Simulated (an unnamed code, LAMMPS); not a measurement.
# Glassy 63SiO2-16Na2O-21K2O (mol %) (114 atoms): a short ab initio trajectory, part 2 of 2

Aim: follow glassy 63SiO2-16Na2O-21K2O (mol %) (114 atoms) for a short time with forces from DFT, then look at structure and electrons in the last frame.

unnamed code; Kohn-Sham DFT, r2SCAN, PAW (set soft_2), plane waves.

The cell: 24 Si, 12 Na, 16 K and 62 O. The quench rate of 10 K/ps is orders of magnitude faster than experiment. The network of bonds at the start is that of the classical potential that made the cell. The Brillouin zone is sampled at Γ only, in a cell whose shortest periodic width is 12 Å.

So far, density (g/cm³): step 5 (structure statistics late in the run) 2.61.

### Step 6. Single point at the last frame

The last frame is solved once more, with the analyses that the dynamics left out.

File input.yaml:

```yaml
crystal:
  lattice:
    - [11.77591, 0.0, 0.0]
    - [0.0, 11.77591, 0.0]
    - [0.0, 0.0, 11.77591]
  atoms:
    - { symbol: Si, position: [0.00294, 0.47794, 0.83859] }
    - { symbol: Si, position: [0.46774, 0.52495, 0.18471] }
    - { symbol: Si, position: [0.05499, 0.47189, 0.57441] }
    - { symbol: Si, position: [0.43185, 0.50766, 0.76129] }
    - { symbol: Si, position: [0.61499, 0.12917, 0.78252] }
    - { symbol: Si, position: [0.60657, 0.11107, 0.20084] }
    - { symbol: Si, position: [0.46562, 0.69375, 0.38585] }
    - { symbol: Si, position: [0.30311, 0.03277, 0.49441] }
    - { symbol: Si, position: [0.01789, 0.88429, 0.35097] }
    - { symbol: Si, position: [0.4269, 0.28351, 0.30247] }
    - { symbol: Si, position: [0.92425, 0.04525, 0.02471] }
    - { symbol: Si, position: [0.27437, 0.60669, 0.55591] }
    - { symbol: Si, position: [0.92572, 0.6594, 0.23868] }
    - { symbol: Si, position: [0.73783, 0.03857, 0.57332] }
    - { symbol: Si, position: [0.69078, 0.78846, 0.45918] }
    - { symbol: Si, position: [0.95329, 0.25955, 0.18231] }
    - { symbol: Si, position: [0.36823, 0.06539, 0.74455] }
    - { symbol: Si, position: [0.83545, 0.08121, 0.34173] }
    - { symbol: Si, position: [0.41796, 0.93288, 0.27858] }
    - { symbol: Si, position: [0.14782, 0.83893, 0.58467] }
    - { symbol: Si, position: [0.83976, 0.57287, 0.46455] }
    - { symbol: Si, position: [0.71028, 0.92151, 0.92811] }
    - { symbol: Si, position: [0.18147, 0.95223, 0.14733] }
    - { symbol: Si, position: [0.2215, 0.2136, 0.14905] }
    - { symbol: Na, position: [0.86255, 0.29491, 0.49599] }
    - { symbol: Na, position: [0.50757, 0.22055, 0.56812] }
    - { symbol: Na, position: [0.12273, 0.19907, 0.92598] }
    - { symbol: Na, position: [0.17966, 0.97407, 0.85724] }
    - { symbol: Na, position: [0.93614, 0.5101, 0.05547] }
    - { symbol: Na, position: [0.79717, 0.89928, 0.18398] }
    - { symbol: Na, position: [0.92091, 0.93881, 0.7649] }
    - { symbol: Na, position: [0.28756, 0.32675, 0.84399] }
    - { symbol: Na, position: [0.69189, 0.42305, 0.73131] }
    - { symbol: Na, position: [0.11482, 0.21854, 0.37005] }
    - { symbol: Na, position: [0.6527, 0.69962, 0.18539] }
    - { symbol: Na, position: [0.19752, 0.73751, 0.18902] }
    - { symbol: K, position: [0.8924, 0.21326, 0.79652] }
    - { symbol: K, position: [0.46766, 0.68633, 0.98001] }
    - { symbol: K, position: [0.43462, 0.01713, 0.01173] }
    - { symbol: K, position: [0.49711, 0.3229, 0.98012] }
    - { symbol: K, position: [0.54247, 0.48755, 0.52253] }
    - { symbol: K, position: [0.06386, 0.10407, 0.61552] }
    - { symbol: K, position: [0.70406, 0.42254, 0.28589] }
    - { symbol: K, position: [0.97412, 0.78094, 0.9756] }
    - { symbol: K, position: [0.2797, 0.30223, 0.60097] }
    - { symbol: K, position: [0.74893, 0.34004, 0.00309] }
    - { symbol: K, position: [0.20614, 0.4777, 0.31767] }
    - { symbol: K, position: [0.55235, 0.81854, 0.72795] }
    - { symbol: K, position: [0.89855, 0.68378, 0.70556] }
    - { symbol: K, position: [0.71934, 0.6283, 0.91857] }
    - { symbol: K, position: [0.18627, 0.48124, 0.03752] }
    - { symbol: K, position: [0.22343, 0.70749, 0.84014] }
    - { symbol: O, position: [0.55908, 0.72954, 0.48366] }
    - { symbol: O, position: [0.09788, 0.2698, 0.18764] }
    - { symbol: O, position: [0.0563, 0.85047, 0.48333] }
    - { symbol: O, position: [0.04184, 0.59651, 0.89638] }
    - { symbol: O, position: [0.73395, 0.06997, 0.24642] }
    - { symbol: O, position: [0.1975, 0.71264, 0.59053] }
    - { symbol: O, position: [0.63398, 0.10478, 0.64469] }
    - { symbol: O, position: [0.18355, 0.5091, 0.52765] }
    - { symbol: O, position: [0.76626, 0.11202, 0.4596] }
    - { symbol: O, position: [0.92118, 0.17158, 0.07871] }
    - { symbol: O, position: [0.45914, 0.38079, 0.70786] }
    - { symbol: O, position: [0.36306, 0.93774, 0.79032] }
    - { symbol: O, position: [0.99095, 0.96381, 0.12051] }
    - { symbol: O, position: [0.2668, 0.26816, 0.03799] }
    - { symbol: O, position: [0.51614, 0.5978, 0.29867] }
    - { symbol: O, position: [0.7586, 0.47506, 0.50939] }
    - { symbol: O, position: [0.86318, 0.47196, 0.82426] }
    - { symbol: O, position: [0.19115, 0.08821, 0.12266] }
    - { symbol: O, position: [0.04194, 0.34351, 0.53239] }
    - { symbol: O, position: [0.30551, 0.234, 0.2636] }
    - { symbol: O, position: [0.69501, 0.80629, 0.32904] }
    - { symbol: O, position: [0.83977, 0.67888, 0.13234] }
    - { symbol: O, position: [0.45113, 0.38926, 0.22489] }
    - { symbol: O, position: [0.38843, 0.02541, 0.38422] }
    - { symbol: O, position: [0.04529, 0.61141, 0.1985] }
    - { symbol: O, position: [0.79127, 0.00377, 0.00986] }
    [... 30 atom lines left out ...]
    - { symbol: O, position: [0.51911, 0.00277, 0.20627] }
    - { symbol: O, position: [0.60707, 0.17021, 0.08187] }
    - { symbol: O, position: [0.31673, 0.92975, 0.19132] }
    - { symbol: O, position: [0.92944, 0.98695, 0.37334] }
    - { symbol: O, position: [0.99294, 0.04235, 0.90713] }
    - { symbol: O, position: [0.18353, 0.86976, 0.04017] }
kpoints:
  mp_grid: { grid: [1, 1, 1] }
hamiltonian:
  xc: r2scan
scf:
  occupations: { method: fixed }
output:
  forces: true
  stress: true
  populations: true
  dos:
    method: { smearing: { sigma: 0.15 } }
    de: 0.1
    projected: { site_lists: { K: [K], Na: [Na], O: [O], Si: [Si] } }
  eigenvalues: true
  write_density: true
  write_potential: true
  volumetric_format: npy
```

Run with:

```sh
> dft run input.yaml --threads 4 --pin off --max-ram 8192MiB --backend cpu --events-out ev --progress --plain --runs-dir out
```

Elapsed: 2.5 min, on 4 threads of Arm Neoverse N1, shared host; peak memory 4.8 GiB.

The run gave:

- free energy: -93263.2191 eV
- free energy per atom: -818.0984 eV/atom
- SCF cycles: 9
- pressure: 0.7055 GPa
- r.m.s. force component: 0.9133 eV/Å
- longest force: 4.769 eV/Å
- Fermi energy: 4.218 eV
- gap (highest filled to lowest empty level): 3.659 eV
- spilling of the projection: 0.009848

Neighbours are counted within 2.08 Å (O-Si), 3.52 Å (O-K), 3.09 Å (O-Na), the cutoffs taken from the dynamics.

Length of the force by element and coordination:

| element | coordination | atoms | mean length of the force (eV/Å) | spread | least | most |
| --- | --- | --- | --- | --- | --- | --- |
| K | all | 16 | 0.497 | 0.139 | 0.248 | 0.712 |
| K | 5 | 1 | 0.712 | 0 | 0.712 | 0.712 |
| K | 6 | 3 | 0.444 | 0.0639 | 0.374 | 0.528 |
| K | 7 | 6 | 0.436 | 0.103 | 0.297 | 0.610 |
| K | 8 | 5 | 0.530 | 0.160 | 0.248 | 0.694 |
| K | 9 | 1 | 0.642 | 0 | 0.642 | 0.642 |
| Na | all | 12 | 0.503 | 0.273 | 0.150 | 1.04 |
| Na | 4 | 2 | 0.290 | 0.0543 | 0.236 | 0.344 |
| Na | 5 | 7 | 0.485 | 0.268 | 0.150 | 1.02 |
| Na | 6 | 2 | 0.510 | 0.0744 | 0.436 | 0.585 |
| Na | 8 | 1 | 1.04 | 0 | 1.04 | 1.04 |
| O | all | 62 | 1.32 | 0.734 | 0.311 | 3.77 |
| O | 2 | 2 | 1.81 | 0.369 | 1.44 | 2.18 |
| O | 3 | 18 | 1.32 | 0.600 | 0.323 | 2.25 |
| O | 4 | 14 | 1.64 | 0.859 | 0.387 | 2.88 |
| O | 5 | 13 | 1.27 | 0.884 | 0.311 | 3.77 |
| O | 6 | 11 | 0.879 | 0.324 | 0.339 | 1.59 |
| O | 7 | 4 | 1.36 | 0.470 | 0.617 | 1.91 |
| Si | all | 24 | 2.15 | 1.02 | 0.849 | 4.77 |

Löwdin charges by element and coordination (they lack the spilled electrons, 0.062 e an atom on average):

| element | coordination | atoms | mean charge (e) | spread | least | most |
| --- | --- | --- | --- | --- | --- | --- |
| K | all | 16 | 0.869 | 0.0089 | 0.854 | 0.890 |
| K | 5 | 1 | 0.871 | 0 | 0.871 | 0.871 |
| K | 6 | 3 | 0.863 | 0.0062 | 0.854 | 0.868 |
| K | 7 | 6 | 0.874 | 0.0102 | 0.857 | 0.890 |
| K | 8 | 5 | 0.867 | 0.0074 | 0.856 | 0.877 |
| K | 9 | 1 | 0.871 | 0 | 0.871 | 0.871 |
| Na | all | 12 | 0.801 | 0.0129 | 0.777 | 0.818 |
| Na | 4 | 2 | 0.795 | 0.018 | 0.777 | 0.814 |
| Na | 5 | 7 | 0.803 | 0.0125 | 0.786 | 0.818 |
| Na | 6 | 2 | 0.797 | 0.0062 | 0.791 | 0.803 |
| Na | 8 | 1 | 0.809 | 0 | 0.809 | 0.809 |
| O | all | 62 | -0.929 | 0.0892 | -1.07 | -0.815 |
| O | 2 | 2 | -0.817 | 1.0e-4 | -0.817 | -0.817 |
| O | 3 | 18 | -0.860 | 0.0377 | -0.983 | -0.815 |
| O | 4 | 14 | -0.901 | 0.0757 | -1.05 | -0.835 |
| O | 5 | 13 | -0.948 | 0.0772 | -1.03 | -0.853 |
| O | 6 | 11 | -1.04 | 0.0196 | -1.07 | -1.01 |
| O | 7 | 4 | -1.03 | 0.0173 | -1.06 | -1.02 |
| Si | all | 24 | 1.72 | 0.0719 | 1.55 | 1.82 |

States in the cell by windows of 1 eV, zero at the Fermi level; the larger projections on atomic orbitals stand beside the total:

| from (eV) | to (eV) | total | O p | Si p | K p |
| --- | --- | --- | --- | --- | --- |
| -14 | -13 | 19.5 | 0.2 | 0.0 | 19.1 |
| -13 | -12 | 66.4 | 0.7 | 0.2 | 65.0 |
| -12 | -11 | 10.3 | 0.2 | 0.0 | 9.9 |
| -11 | -10 | 6.5 | 4.4 | 0.3 | 0.0 |
| -10 | -9 | 10.3 | 7.1 | 0.8 | 0.0 |
| -9 | -8 | 14.3 | 10.2 | 1.7 | 0.0 |
| -8 | -7 | 20.1 | 15.2 | 3.3 | 0.1 |
| -7 | -6 | 15.5 | 12.0 | 2.9 | 0.0 |
| -6 | -5 | 22.7 | 18.6 | 2.3 | 0.1 |
| -5 | -4 | 50.8 | 42.6 | 3.7 | 0.2 |
| -4 | -3 | 62.1 | 54.8 | 3.0 | 0.2 |
| -3 | -2 | 60.8 | 55.8 | 1.8 | 0.2 |
| -2 | -1 | 65.7 | 61.2 | 1.7 | 0.2 |
| -1 | 0 | 39.4 | 37.6 | 0.5 | 0.1 |
| 0 | 1 | 3.7 | 3.5 | 0.0 | 0.0 |
| 1 | 3 | 0.0 | 0.0 | 0.0 | 0.0 |
| 3 | 4 | 2.0 | 0.0 | 0.0 | 0.0 |
| 4 | 5 | 2.0 | 0.2 | 0.1 | 0.0 |

With fixed occupations the program's Fermi level is the highest filled level; weight inside the gap is the broadening of levels at its edges.

Between -26 and -14 eV lie 196 more states.

The stored curve holds about 664 of the 720 electrons; the rest, give or take the few that broadening carries across the Fermi level, lie in deeper levels below its range.

The levels nearest the highest filled one (over half full), pooled over k-points and spins:

| level less the highest filled one (eV) | occupation |
| --- | --- |
| -0.376 | 2 |
| -0.353 | 2 |
| -0.26 | 2 |
| -0.0507 | 2 |
| -0.0061 | 2 |
| 0 | 2 |
| 3.66 | 0 |
| 4.75 | 0 |
| 5.15 | 0 |
| 5.23 | 0 |
| 5.44 | 0 |
| 5.49 | 0 |

Valence density in the bc plane at fractional x = 0.191, with atoms of Si and Na and K and O within 0.2 Å of it. It is the smooth field of the valence electrons, not physical close to the nuclei.

Ten steps, logarithmic in the rise over the least value, from '0' (0 e/Å³) to '9' (15 e/Å³), each cell a mean:
```
000000111110013443100000001233210
100001221000000110000012110001112
720001110000000000001245531000378
831111100000000000001466642000489
411343210000000000001356541000146
002344210000000000000123210000000
001232100000000000000000000011000
000011000000000000000012211111100
000000001111000011101246542111110
000000001221101234322468753223321
111221000111012577532356643234431
124664200000002577632123221123321
135775310000001355321000000011111
124664210000000111100000000000000
011221111000013443100000000000000
000000111000135665310000000011110
000000000000136776310000000123321
000000111100024554200001221123431
111111122210001111000026873112322
234543222210000000000038985112211
357864212210001111000014652122211
357763222211013554200000012355432
123331123321135776410000013577632
000000122221125666310000012577521
```
Columns run along b (11.8 Å), rows up along c (11.8 Å). Atoms in or near the plane, at fractional coordinates: Si at (0.95, 0.15), Na at (0.97, 0.86), Na at (0.74, 0.19), K at (0.48, 0.32), K at (0.48, 0.04), O at (0.71, 0.59), O at (0.51, 0.53), O at (0.09, 0.12), O at (0.11, 0.47), O at (0.87, 0.04).

Electrostatic potential energy in the bc plane at fractional x = 0.191, with atoms of Si and Na and K and O within 0.2 Å of it. With pseudopotentials it is smooth inside the atoms' cores, unlike the true potential.

Ten even steps from '0' (-42 eV) to '9' (10 eV), each cell a mean:
```
999998889999997557899999999999999
889998888999999999999988899999988
379999888899999999999753478999721
179999999989999999998620158998610
789989999999999999998742368999865
999978999999999999999887789999999
999999999999999999999999999999999
999999999999999999999999999889999
999999999888999999999974577557899
999999998888999987888720044014799
999999999889999611477752365225789
997448999999999510388899998778899
995115999999999866899999999999999
998548999999999989999999999999999
999999988899987667899999999999999
999999888999873003789999999999999
999999999999872002689999999999899
999999889999986436899988788998889
799998667899998888999973127898756
476675102689999999999971006886100
240024001689998888999986468985000
652146435899986446899999999865423
998899888999973001689999999500488
999999999999973002689999999622699
```
Columns run along b (11.8 Å; values clipped at the 3rd and 97th percentile), rows up along c (11.8 Å). Atoms in or near the plane, at fractional coordinates: Si at (0.95, 0.15), Na at (0.97, 0.86), Na at (0.74, 0.19), K at (0.48, 0.32), K at (0.48, 0.04), O at (0.71, 0.59), O at (0.51, 0.53), O at (0.09, 0.12), O at (0.11, 0.47), O at (0.87, 0.04).

Mean Löwdin charges: K +0.87, Na +0.80, O -0.93, Si +1.72 e (they miss 0.98 % of the electrons, so they add up to more than the cell's charge).

The surroundings of O111, which has 4 bonded neighbours where the commonest count for O is 3, nearest first, numbered as they follow in the input and with coordinates relative to it.

| atom | x | y | z | distance (Å) | bonds | Löwdin charge (e) | Fx | Fy | Fz (eV/Å) |
| --- | --- | --- | --- | --- | --- | --- | --- | --- | --- |
| O111 | 0.00 | 0.00 | 0.00 | 0.00 | 4 | -0.87 | -0.44 | -0.23 | -0.55 |
| Si19 | 1.19 | 0.04 | 1.03 | 1.57 | 4 | 1.82 | 0.44 | 4.72 | 0.53 |
| Si23 | -1.59 | 0.26 | -0.52 | 1.70 | 4 | 1.70 | -1.64 | -0.60 | 0.45 |
| O85 | -2.21 | -0.27 | 1.03 | 2.45 | 3 | -0.84 | 1.23 | 0.67 | -1.53 |
| O114 | -1.57 | -0.71 | -1.78 | 2.48 | 6 | -1.01 | 0.01 | -0.24 | -0.24 |
| O70 | -1.48 | 1.87 | -0.81 | 2.51 | 4 | -0.84 | -0.53 | -2.51 | -0.03 |
| O96 | 1.48 | -1.43 | 1.48 | 2.53 | 2 | -0.82 | -0.20 | -1.40 | 0.24 |
| O109 | 2.38 | 0.86 | 0.18 | 2.54 | 3 | -0.85 | -0.20 | -1.50 | 1.14 |
| Na36 | -1.40 | -2.26 | -0.03 | 2.66 | 5 | 0.82 | 0.29 | -0.97 | -0.04 |
| O76 | 0.84 | 1.13 | 2.27 | 2.67 | 2 | -0.82 | 0.57 | -2.08 | -0.29 |
| K39 | 1.39 | 1.03 | -2.11 | 2.73 | 9 | 0.87 | 0.05 | -0.10 | -0.63 |

The column of bonds counts only the pairs O-Si within 2.08 Å, O-K within 3.52 Å, O-Na within 3.09 Å; other neighbours, such as metal atoms beside each other in a compound, aren't counted, and periodic images can show an atom twice.

### Step 7. Summary of results

```yaml
mean_temperature_second_half: 441.1 K
temperature_swing_second_half: 22.23 K
free_energy_per_atom: -818.0984 eV/atom
pressure: 0.7055 GPa
r_m_s_force_component: 0.9133 eV/Å
spacing_of_highest_filled_and_lowest_empty_level: 3.659 eV
wall_time_of_the_3_dft_runs: 77 min
```

In words: Over the second half of 60 fs the temperature averages 441 K with swings of 22 K r.m.s. The mean temperature of 441 K lies well off the 300 K of the input, so the thermostat hasn't yet brought the run to equilibrium. The count of bonds goes from 267 in the first frame to 273 in the last, by one set of cutoffs: 4 pairs passed out of them and 10 came within. The run spans 0.06 ps, too short for its means to be equilibrium values. With the cutoffs above, 38 % of K atoms have 7, 58 % of Na atoms have 5, 29 % of O atoms have 3 and all Si atoms have 4 bonded neighbours. 55 % of the oxygens bridge two formers (Si) and 45 % are non-bridging.

Between filled and empty levels lie 3.66 eV (at Γ alone); a semilocal functional tends to put such gaps too low. In a disordered cell it changes from sample to sample, and tail or defect levels can set it.

What to keep in mind: The starting topology of bonds comes from the classical model; in DFT 4 of its 267 bonded pairs passed out of the cutoffs and 10 came within them. The pressure of a single frame lacks the kinetic term, about 0.43 GPa here.

[Logs are printed without paths, hosts, clocks, repeated set-up lines and the standing remarks that a program may print on its own settings, such as how far it seeks lower states.]

[Hosts, paths, dates, database ids (printed as entryN), source tags and the programs' standing remarks are cut or masked in the printed files.]
